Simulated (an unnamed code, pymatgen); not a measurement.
# An unknown phase: cell and symmetry from its lines

The list is the powder pattern of one crystalline phase, taken with neutrons of λ = 2.41 Å. It contains Zn and K.

The pattern is calculated, not measured: kinematic powder neutron diffraction, constant wavelength, bound coherent scattering lengths of natural elements, Lorentz factor 1/(sin² θ cos θ), nuclear scattering alone (pymatgen; isotropic B of 0.28 Å² (Zn) and 0.47 Å² (K)). Listed are lines of intensity 1 or more between 10° and 90°.

| 2θ (°) | I |
| --- | --- |
| 33.359 | 4.5 |
| 47.896 | 100.0 |
| 59.620 | 2.2 |
| 70.064 | 27.4 |
| 79.851 | 4.5 |
| 89.344 | 82.3 |

Q: What are the crystal system, the lattice parameters and the possible space groups?

Take 1/d² = (2 sin θ/λ)² for each line. The values are whole multiples N of one number, 0.056734 Å⁻², so the metric is cubic with N = h² + k² + l².

| 2θ (°) | 1/d² (Å⁻²) | N | hkl | a = d√N (Å) |
| --- | --- | --- | --- | --- |
| 33.359 | 0.05673 | 1 | 100 | 4.1983 |
| 47.896 | 0.11347 | 2 | 110 | 4.1983 |
| 59.620 | 0.17020 | 3 | 111 | 4.1984 |
| 70.064 | 0.22693 | 4 | 200 | 4.1984 |
| 79.851 | 0.28367 | 5 | 210 | 4.1983 |
| 89.344 | 0.34040 | 6 | 211 | 4.1983 |

Cell: a = 4.1984 Å; volume 74.0 Å³.

In the true structure no condition holds for general hkl: the lattice is primitive. The space group sets no further condition on zones or rows. Absences alone leave P23, Pm-3, P432, P-43m and Pm-3m; intensities must choose among them.

The lines alone don't give the cell's content. In the model, 1 formula unit of KZn fills the cell, 37.0 Å³ a site, density 2.35 g/cm³.

The pattern was computed from this structure, KZn, Pm-3m (no. 221):

| site | atom | x | y | z |
| --- | --- | --- | --- | --- |
| 1a | Zn | 0 | 0 | 0 |
| 1b | K | 1/2 | 1/2 | 1/2 |

A made-up structure: cell and coordinates come from a PBE relaxation of a made-up starting structure.

Measured cost of the runs behind these results (KZn), all on 4 threads of Arm Neoverse V1, shared host:

| program | run | level | atoms | k-mesh | cutoff | wall time |
| --- | --- | --- | --- | --- | --- | --- |
| pymatgen | neutron powder pattern | – | – | – | – | 1.4 s |
| unnamed code | cell relaxation | PBE | 2 | 7×7×7 | 420 eV | 2.1 s |

[A formula made up here can match a known compound.]
